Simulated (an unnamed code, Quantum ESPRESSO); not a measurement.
# Pb(100), 5 layers: capacitance across a vacuum gap, part 2 of 6

Wanted: the capacitance of Pb(100), 5 layers by the effective screening medium.

Quantum ESPRESSO 7.5; plane-wave DFT, PBE, GBRV ultrasoft pseudopotentials; geometry by the unnamed code with PAW datasets.

So far. Step 2 (Geometry from the unnamed code): The relaxation lowers the energy by 11 meV an atom. Held were the atoms numbered 1, 2 and 3; the forces quoted are those on the free ones.

## (3) SCF with pw.x: charge -0.0368 e

ESM with bc3 puts vacuum below and a metal electrode at the cell's upper end, z = c/2, which holds the counter charge and sets the zero of potential. tot_charge counts missing electrons, so a negative value adds electrons. The energies and forces that the log prints for charged cells are not used here.

Level of this step: plane-wave DFT, PBE, GBRV ultrasoft pseudopotentials (Quantum ESPRESSO 7.5).

Input file q0.in:

```
&control
  prefix = 'q0'
  outdir = './out'
  pseudo_dir = './pseudo'
  calculation = 'scf'
  tprnfor = .true.
/
&system
  ibrav = 0
  nat = 5
  ntyp = 1
  ecutwfc = 40
  ecutrho = 200
  occupations = 'smearing'
  smearing = 'mv'
  degauss = 0.02
  assume_isolated = 'esm'
  esm_bc = 'bc3'
  tot_charge = -0.0368
/
&electrons
  conv_thr = 1e-08
  mixing_beta = 0.4
  electron_maxstep = 120
  mixing_mode = 'local-TF'
/
ATOMIC_SPECIES
  Pb  207.2000  pb_pbe_v1.uspp.F.UPF
CELL_PARAMETERS angstrom
  3.50017856690000 0.00000000000000 0.00000000000000
  0.00000000000000 3.50017856690000 0.00000000000000
  0.00000000000000 0.00000000000000 24.90000000000000
ATOMIC_POSITIONS crystal
  Pb  0.000000000000 0.000000000000 -0.102572217809
  Pb  0.500000000000 0.500000000000 -0.003174627509
  Pb  0.000000000000 0.000000000000 0.096222962891
  Pb  0.500000000000 0.500000000000 0.207177562154
  Pb  -0.000000000000 0.000000000000 0.303375430660
K_POINTS automatic
  8 8 1 0 0 0
```

Run with:

```console
> OMP_NUM_THREADS=1 mpirun -n 4 pw.x -nk 4 -in q0.in > q0.out
```

The program printed:

```text
Program PWSCF v.7.5 starts
[citation notice left out]

     Parallel version (MPI & OpenMP), running on       4 processor cores
     Number of MPI processes:                 4
     Threads/MPI process:                     1

     MPI processes distributed on     1 nodes
[...]
Current dimensions of program PWSCF are:
     Max number of different atomic species (ntypx) = 10
     Max number of k-points (npk) =  40000
     Max angular momentum in pseudopotentials (lmaxx) =  4
     Message from routine setup:
     using ibrav=0 with symmetry is DISCOURAGED, use correct ibrav instead

     K-points division:     npool     =       4
     Subspace diagonalization in iterative solution of the eigenvalue problem:
     a serial algorithm will be used

     G-vector sticks info
     --------------------
     sticks:   dense  smooth     PW     G-vecs:    dense   smooth      PW
     Sum         697     553    177                98291    70373   11969

     Using Slab Decomposition

     bravais-lattice index     =            0
     lattice parameter (alat)  =       6.6144  a.u.
     unit-cell volume          =    2058.6208 (a.u.)^3
     number of atoms/cell      =            5
     number of atomic types    =            1
     number of electrons       =        70.04
     number of Kohn-Sham states=           42
     kinetic-energy cutoff     =      40.0000  Ry
     charge density cutoff     =     200.0000  Ry
     scf convergence threshold =      1.0E-08
     mixing beta               =       0.4000
     number of iterations used =            8  local-TF  mixing
     Exchange-correlation= SLA  PW   PBE  PBE
                           (   1   4   3   4   0   0   0)

     Effective Screening Medium Method
     =================================
     Boundary Conditions: Vacuum-Slab-Metal
     total charge in unit cell        =  -0.0368
     grid points for fit at edges     =        4

     celldm(1)=   6.614379  celldm(2)=   0.000000  celldm(3)=   0.000000
     celldm(4)=   0.000000  celldm(5)=   0.000000  celldm(6)=   0.000000

     crystal axes: (cart. coord. in units of alat)
               a(1) = (   1.000000   0.000000   0.000000 )
               a(2) = (   0.000000   1.000000   0.000000 )
               a(3) = (   0.000000   0.000000   7.113923 )

     reciprocal axes: (cart. coord. in units 2 pi/alat)
               b(1) = (  1.000000  0.000000  0.000000 )
               b(2) = (  0.000000  1.000000  0.000000 )
               b(3) = (  0.000000  0.000000  0.140569 )

     PseudoPot. # 1 for Pb read from file:
     ./pseudo/pb_pbe_v1.uspp.F.UPF
     Pseudo is Ultrasoft + core correction, Zval = 14.0
     Generated by new atomic code, or converted to UPF format
     Using radial grid of  899 points,  6 beta functions with:
                l(1) =   0
                l(2) =   0
                l(3) =   1
                l(4) =   1
                l(5) =   2
                l(6) =   2
     Q(r) pseudized with  6 coefficients,  rinner =    1.000   1.000   1.000
                                                       1.000   1.000

     atomic species   valence    mass     pseudopotential
     Pb               14.00   207.20000     Pb( 1.00)

      8 Sym. Ops. (no inversion) found

   Cartesian axes

     site n.     atom                  positions (alat units)
         1        Pb     tau(   1) = (   0.0000000   0.0000000  -0.7296908  )
         2        Pb     tau(   2) = (   0.5000000   0.5000000  -0.0225841  )
         3        Pb     tau(   3) = (   0.0000000   0.0000000   0.6845227  )
         4        Pb     tau(   4) = (   0.5000000   0.5000000   1.4738452  )
         5        Pb     tau(   5) = (   0.0000000   0.0000000   2.1581894  )

     number of k points=    15  Marzari-Vanderbilt smearing, width (Ry)=  0.0200
                       cart. coord. in units 2pi/alat
        k(    1) = (   0.0000000   0.0000000   0.0000000), wk =   0.0312500
        k(    2) = (   0.0000000   0.1250000   0.0000000), wk =   0.1250000
        k(    3) = (   0.0000000   0.2500000   0.0000000), wk =   0.1250000
        k(    4) = (   0.0000000   0.3750000   0.0000000), wk =   0.1250000
        k(    5) = (   0.0000000  -0.5000000   0.0000000), wk =   0.0625000
        k(    6) = (   0.1250000   0.1250000   0.0000000), wk =   0.1250000
        k(    7) = (   0.1250000   0.2500000   0.0000000), wk =   0.2500000
        k(    8) = (   0.1250000   0.3750000   0.0000000), wk =   0.2500000
        k(    9) = (   0.1250000  -0.5000000   0.0000000), wk =   0.1250000
        k(   10) = (   0.2500000   0.2500000   0.0000000), wk =   0.1250000
[...]
k(   15) = (  -0.5000000  -0.5000000   0.0000000), wk =   0.0312500

     Dense  grid:    98291 G-vectors     FFT dimensions: (  30,  30, 216)

     Smooth grid:    70373 G-vectors     FFT dimensions: (  27,  27, 192)

     Check: negative core charge=   -0.000007

     Initial potential from superposition of free atoms

     starting charge      69.9882, renormalised to      70.0368

     negative rho (up, down):  8.060E-02 0.000E+00
     Starting wfcs are   45 randomized atomic wfcs

     Self-consistent Calculation

     iteration #  1     ecut=    40.00 Ry     beta= 0.40
     Davidson diagonalization with overlap
     ethr =  1.00E-02,  avg # of iterations =  1.0

     negative rho (up, down):  8.289E-02 0.000E+00

     total energy              =    -820.65555766 Ry
     estimated scf accuracy    <       4.00557588 Ry

     iteration #  2     ecut=    40.00 Ry     beta= 0.40
[...]
negative rho (up, down):  8.738E-02 0.000E+00

[...]
total energy              =    -820.62650944 Ry
     estimated scf accuracy    <       1.13337521 Ry

     iteration #  3     ecut=    40.00 Ry     beta= 0.40
[...]
negative rho (up, down):  8.647E-02 0.000E+00

[...]
total energy              =    -820.68130789 Ry
     estimated scf accuracy    <       0.00700395 Ry

     iteration #  4     ecut=    40.00 Ry     beta= 0.40
[...]
c_bands:  4 eigenvalues not converged
     c_bands:  5 eigenvalues not converged
     c_bands:  4 eigenvalues not converged
     c_bands:  4 eigenvalues not converged
[...]
estimated scf accuracy    <       0.00076835 Ry

     iteration # 12     ecut=    40.00 Ry     beta= 0.40
[...]
c_bands:  1 eigenvalues not converged
     c_bands:  2 eigenvalues not converged
[...]
negative rho (up, down):  7.914E-02 0.000E+00

[...]
total energy              =    -820.76204934 Ry
     estimated scf accuracy    <       0.00150118 Ry

     iteration # 13     ecut=    40.00 Ry     beta= 0.40
[...]
c_bands:  1 eigenvalues not converged
[...]
negative rho (up, down):  7.913E-02 0.000E+00

[...]
total energy              =    -820.76221047 Ry
     estimated scf accuracy    <       0.00180516 Ry

     iteration # 14     ecut=    40.00 Ry     beta= 0.40
[...]
negative rho (up, down):  7.908E-02 0.000E+00

[...]
total energy              =    -820.76205092 Ry
     estimated scf accuracy    <       0.00170303 Ry

[...]
iteration # 29     ecut=    40.00 Ry     beta= 0.40
[...]
negative rho (up, down):  8.246E-02 0.000E+00

[...]
total energy              =    -820.76330219 Ry
     estimated scf accuracy    <       0.00000082 Ry

     iteration # 30     ecut=    40.00 Ry     beta= 0.40
[...]
c_bands:  1 eigenvalues not converged
[...]
negative rho (up, down):  8.247E-02 0.000E+00

[...]
total energy              =    -820.76319513 Ry
     estimated scf accuracy    <       0.00000084 Ry

     iteration # 31     ecut=    40.00 Ry     beta= 0.40
[...]
c_bands:  1 eigenvalues not converged
     c_bands:  3 eigenvalues not converged
[...]
negative rho (up, down):  8.254E-02 0.000E+00

[...]
total energy              =    -820.76311075 Ry
     estimated scf accuracy    <       0.00000054 Ry

     iteration # 32     ecut=    40.00 Ry     beta= 0.40
[...]
c_bands:  1 eigenvalues not converged
[...]
negative rho (up, down):  8.257E-02 0.000E+00

[...]
total energy              =    -820.76306285 Ry
     estimated scf accuracy    <       0.00000019 Ry

     iteration # 33     ecut=    40.00 Ry     beta= 0.40
[...]
c_bands:  1 eigenvalues not converged
     c_bands:  1 eigenvalues not converged
[...]
negative rho (up, down):  8.256E-02 0.000E+00

[...]
total energy              =    -820.76305903 Ry
     estimated scf accuracy    <       0.00000008 Ry

     iteration # 34     ecut=    40.00 Ry     beta= 0.40
[...]
c_bands:  1 eigenvalues not converged
[...]
negative rho (up, down):  8.256E-02 0.000E+00

[...]
total energy              =    -820.76306121 Ry
     estimated scf accuracy    <       0.00000002 Ry

     iteration # 35     ecut=    40.00 Ry     beta= 0.40
[...]
c_bands:  2 eigenvalues not converged
     c_bands:  2 eigenvalues not converged
[...]
negative rho (up, down):  8.257E-02 0.000E+00

[...]
total energy              =    -820.76302628 Ry
     estimated scf accuracy    <       0.00000001 Ry

     iteration # 36     ecut=    40.00 Ry     beta= 0.40
[...]
negative rho (up, down):  8.258E-02 0.000E+00

[...]
End of self-consistent calculation

          k = 0.0000 0.0000 0.0000 (  8799 PWs)   bands (ev):

   -19.2355 -19.2062 -19.1759 -19.1500 -19.1098 -19.1094 -19.0905 -19.0896
   -19.0628 -19.0628 -19.0161 -19.0161 -18.9730 -18.9730 -18.9726 -18.9548
   -18.9424 -18.9167 -18.8937 -18.8390 -18.8368 -18.8368 -18.8211 -18.8050
   -18.8050 -13.4106 -12.9749 -11.9433 -10.5690  -9.5352  -4.7431  -3.2699
    -1.3529   0.1925   0.4506   0.4506   0.9898   0.9899   1.1069   1.3895
     2.1661   2.1664

          k = 0.0000 0.1250 0.0000 (  8837 PWs)   bands (ev):

   -19.2097 -19.1818 -19.1542 -19.1313 -19.0953 -19.0911 -19.0814 -19.0750
   -19.0623 -19.0560 -19.0184 -19.0177 -18.9925 -18.9844 -18.9594 -18.9473
   -18.9400 -18.9326 -18.9078 -18.8563 -18.8475 -18.8350 -18.8287 -18.8239
   -18.8048 -13.2121 -12.7778 -11.7608 -10.4237  -9.4474  -4.5379  -3.2493
    -1.8860  -1.0083  -0.4225   0.0437   0.6772   0.6783   1.1480   1.2047
     1.8522   1.9887

          k = 0.0000 0.2500 0.0000 (  8831 PWs)   bands (ev):

   -19.1702 -19.1411 -19.1236 -19.0948 -19.0746 -19.0691 -19.0658 -19.0506
   -19.0422 -19.0324 -19.0262 -19.0066 -19.0044 -18.9929 -18.9705 -18.9596
   -18.9336 -18.9329 -18.8932 -18.8838 -18.8788 -18.8633 -18.8436 -18.8233
   -18.8089 -12.6207 -12.1955 -11.2376 -10.0499  -9.2957  -4.2232  -3.9188
    -3.3813  -2.8987  -1.6621  -1.3229   0.0327   0.2828   1.2830   1.3365
     1.8179   2.1955

          k = 0.0000 0.3750 0.0000 (  8776 PWs)   bands (ev):

   -19.1458 -19.1129 -19.1106 -19.1057 -19.0777 -19.0712 -19.0591 -19.0463
   -19.0414 -19.0363 -19.0283 -19.0127 -19.0030 -18.9932 -18.9705 -18.9582
   -18.9486 -18.8949 -18.8751 -18.8694 -18.8497 -18.8459 -18.8356 -18.8274
   -18.8148 -11.6692 -11.2818 -10.5071  -9.7742  -9.5309  -5.3135  -5.0141
    -4.5075  -3.7667  -2.4602  -2.3567  -0.7165   0.5976   1.3651   2.0692
     2.3465   2.3632

          k = 0.0000-0.5000 0.0000 (  8794 PWs)   bands (ev):

   -19.1369 -19.1223 -19.0984 -19.0933 -19.0798 -19.0666 -19.0627 -19.0536
   -19.0492 -19.0471 -19.0372 -19.0294 -19.0181 -19.0114 -18.9737 -18.9650
   -18.9126 -18.8660 -18.8595 -18.8460 -18.8460 -18.8457 -18.8319 -18.8184
   -18.7997 -10.5099 -10.4886 -10.2880 -10.2359 -10.0635  -5.7532  -5.4999
    -4.8070  -4.4273  -3.6147  -1.5391  -0.4641  -0.0180   1.3075   1.7658
     3.5761   3.7533

          k = 0.1250 0.1250 0.0000 (  8827 PWs)   bands (ev):

   -19.1781 -19.1533 -19.1273 -19.1206 -19.0874 -19.0841 -19.0736 -19.0629
   -19.0492 -19.0465 -19.0263 -19.0126 -19.0033 -18.9767 -18.9696 -18.9584
   -18.9503 -18.9346 -18.9168 -18.8605 -18.8561 -18.8420 -18.8402 -18.8360
   -18.8071 -13.0142 -12.5820 -11.5806 -10.2803  -9.3569  -4.3341  -3.1814
    -2.0163  -0.9905  -0.8584  -0.4715  -0.3876   0.5181   0.6476   0.6933
     1.2371   2.0583

[...]
the Fermi energy is    -2.0616 ev

!    total energy              =    -820.76301742 Ry
     estimated scf accuracy    <          5.7E-09 Ry
     smearing contrib. (-TS)   =       0.00054716 Ry
     internal energy E=F+TS    =    -820.76356458 Ry

     The total energy is F=E-TS. E is the sum of the following terms:
     one-electron contribution =  -41994.36327103 Ry
     hartree contribution      =   21016.79652048 Ry
     xc contribution           =    -316.82668019 Ry
     ewald contribution        =   20473.62986617 Ry

     convergence has been achieved in  36 iterations

     negative rho (up, down):  8.258E-02 0.000E+00

     Forces acting on atoms (cartesian axes, Ry/au):

     atom    1 type  1   force =     0.00000000    0.00000000    0.00375720
     atom    2 type  1   force =     0.00000000    0.00000000   -0.01662178
     atom    3 type  1   force =     0.00000000    0.00000000    0.01169570
     atom    4 type  1   force =     0.00000000    0.00000000    0.00166096
     atom    5 type  1   force =     0.00000000    0.00000000   -0.00087877

     Total force =     0.020754     Total SCF correction =     0.000511

[...]
=------------------------------------------------------------------------------=
   JOB DONE.
=------------------------------------------------------------------------------=
[...]
```

Numbers from this step:

| Item | Value |
| --- | --- |
| Fermi energy | -2.062 eV |
| vacuum line at the lower end of the cell, over the Fermi level | 3.717 eV |
| slope of the potential above | -0.5376 eV/Å |
| vacuum line at the upper end of the cell, over the Fermi level | 2.062 eV |

The potential energy, planar mean oscillates, so the rows of the table below give means over windows of 2.59 Å about each position, cut where the curve ends. Its maxima inside the range that stand out by 2 % of the span (Å: eV): -1.3: 0.0213, 1.1: -0.0938, 3.8: 1.16, 6.3: -0.387, 9.8: 3.24. Its minima: -2.5: -13.4, -0.1: -13.5, 2.4: -13.5, 5.2: -13.5, 7.5: -13.4.

Electrostatic potential energy of an electron; zero at the Fermi level. Potential energy, planar mean against z; means over each step:

```tsv
z (Å)	potential energy, planar mean (eV)
-11.15	3.72
-8.56	3.71
-5.97	3.66
-3.38	-4.02
-0.79	-6.59
1.79	-6.56
4.38	-5.46
6.97	-6.74
9.56	2.23
12.15	2.52
```

The run needed 36 iterations to bring the estimated error under 1e-08 Ry.

Inside the slab this potential holds the local part of the pseudopotentials, which can be repulsive at the nuclei; only its value in the vacuum has a meaning of its own.

Gauss's law asks for a slope of 180.95 q/A = -0.544 eV/Å in the gap; the run gives -0.538.

## (4) Self-consistent run: charge -0.0184 e

The charge is stepped; where the run before has converged, its density is the start.

q1.in, as its differences from the input of step 3:

```diff
@@ -1,3 +1,3 @@
 &control
-  prefix = 'q0'
+  prefix = 'q1'
   outdir = './out'
@@ -18,3 +18,3 @@
   esm_bc = 'bc3'
-  tot_charge = -0.0368
+  tot_charge = -0.0184
 /
@@ -25,2 +25,3 @@
   mixing_mode = 'local-TF'
+  startingpot = 'file'
 /
```

Run with:

```console
> cp -r out/q0.save out/q1.save
> OMP_NUM_THREADS=1 mpirun -n 4 pw.x -nk 4 -in q1.in > q1.out
```

The program printed:

```text
[banner, memory and clock lines left out]
Program PWSCF v.7.5 starts
[...]
Message from routine setup:
[...]
number of electrons       =        70.02
     number of Kohn-Sham states=           42
     kinetic-energy cutoff     =      40.0000  Ry
     charge density cutoff     =     200.0000  Ry
[...]
number of k points=    15  Marzari-Vanderbilt smearing, width (Ry)=  0.0200
[...]
Dense  grid:    98291 G-vectors     FFT dimensions: (  30,  30, 216)
[...]
The initial density is read from file :
[...]
negative rho (up, down):  8.255E-02 0.000E+00
     Starting wfcs are   45 randomized atomic wfcs
[...]
negative rho (up, down):  8.234E-02 0.000E+00
[...]
estimated scf accuracy    <       0.84825557 Ry
[...]
negative rho (up, down):  8.179E-02 0.000E+00
[...]
estimated scf accuracy    <       0.25138864 Ry
[...]
negative rho (up, down):  8.094E-02 0.000E+00
[...]
estimated scf accuracy    <       0.01136136 Ry
[...]
negative rho (up, down):  8.066E-02 0.000E+00
[...]
estimated scf accuracy    <       0.01264742 Ry
[...]
negative rho (up, down):  7.966E-02 0.000E+00
[...]
estimated scf accuracy    <       0.00718974 Ry
[...]
negative rho (up, down):  7.966E-02 0.000E+00
[...]
estimated scf accuracy    <       0.00226005 Ry
[...]
negative rho (up, down):  7.959E-02 0.000E+00
[...]
estimated scf accuracy    <       0.00069429 Ry
[...]
negative rho (up, down):  7.984E-02 0.000E+00
[...]
estimated scf accuracy    <       0.00039971 Ry
[...]
negative rho (up, down):  8.079E-02 0.000E+00
[...]
estimated scf accuracy    <       0.00014983 Ry
[...]
negative rho (up, down):  8.131E-02 0.000E+00
[...]
estimated scf accuracy    <       0.00011514 Ry
[...]
negative rho (up, down):  8.132E-02 0.000E+00
[...]
estimated scf accuracy    <       0.00037929 Ry
[...]
negative rho (up, down):  8.183E-02 0.000E+00
[...]
estimated scf accuracy    <       0.00013858 Ry
[...]
negative rho (up, down):  8.228E-02 0.000E+00
[...]
estimated scf accuracy    <       0.00001169 Ry
[...]
negative rho (up, down):  8.227E-02 0.000E+00
[...]
estimated scf accuracy    <       0.00001355 Ry
[...]
negative rho (up, down):  8.255E-02 0.000E+00
[...]
estimated scf accuracy    <       0.00001280 Ry
[...]
negative rho (up, down):  8.270E-02 0.000E+00
[...]
estimated scf accuracy    <       0.00000506 Ry
[...]
negative rho (up, down):  8.267E-02 0.000E+00
[...]
estimated scf accuracy    <       0.00000122 Ry
[...]
negative rho (up, down):  8.266E-02 0.000E+00
[...]
estimated scf accuracy    <       0.00000016 Ry
[...]
negative rho (up, down):  8.267E-02 0.000E+00
[...]
estimated scf accuracy    <       0.00000008 Ry
[...]
negative rho (up, down):  8.269E-02 0.000E+00
[...]
estimated scf accuracy    <       0.00000020 Ry
[...]
negative rho (up, down):  8.269E-02 0.000E+00
[...]
estimated scf accuracy    <       0.00000001 Ry
[...]
negative rho (up, down):  8.269E-02 0.000E+00
[...]
the Fermi energy is    -2.8920 ev
!    total energy              =    -820.75735800 Ry
     estimated scf accuracy    <          3.6E-09 Ry
     smearing contrib. (-TS)   =       0.00053893 Ry
     internal energy E=F+TS    =    -820.75789692 Ry
[...]
one-electron contribution =  -41990.08586578 Ry
     hartree contribution      =   21012.51846954 Ry
     xc contribution           =    -316.82036686 Ry
     ewald contribution        =   20473.62986617 Ry
     convergence has been achieved in  22 iterations
     negative rho (up, down):  8.269E-02 0.000E+00
[...]
Total force =     0.020552     Total SCF correction =     0.000330
[...]
```

Read from the output:

```
Fermi energy                                                   : -2.892 eV
vacuum line at the lower end of the cell, over the Fermi level : 3.708 eV
slope of the potential above                                   : -0.2674 eV/Å
vacuum line at the upper end of the cell, over the Fermi level : 2.893 eV
```

The electrode's potential over the Fermi level goes from 2.062 to 2.893 eV, the far face's from 3.717 to 3.708 eV.

(Continued in part 3 of 6.)

[Logs are printed without paths, hosts, clocks, repeated set-up lines and the standing remarks that a program may print on its own settings, such as how far it seeks lower states.]

[Hosts, paths, dates, database ids (printed as entryN), source tags and the programs' standing remarks are cut or masked in the printed files.]

[Maps of the electrostatic potential energy from the unnamed code leave out the sawtooth potential of an applied field or a dipole correction, so their vacuum need not be flat; planar profiles and work functions include it.]
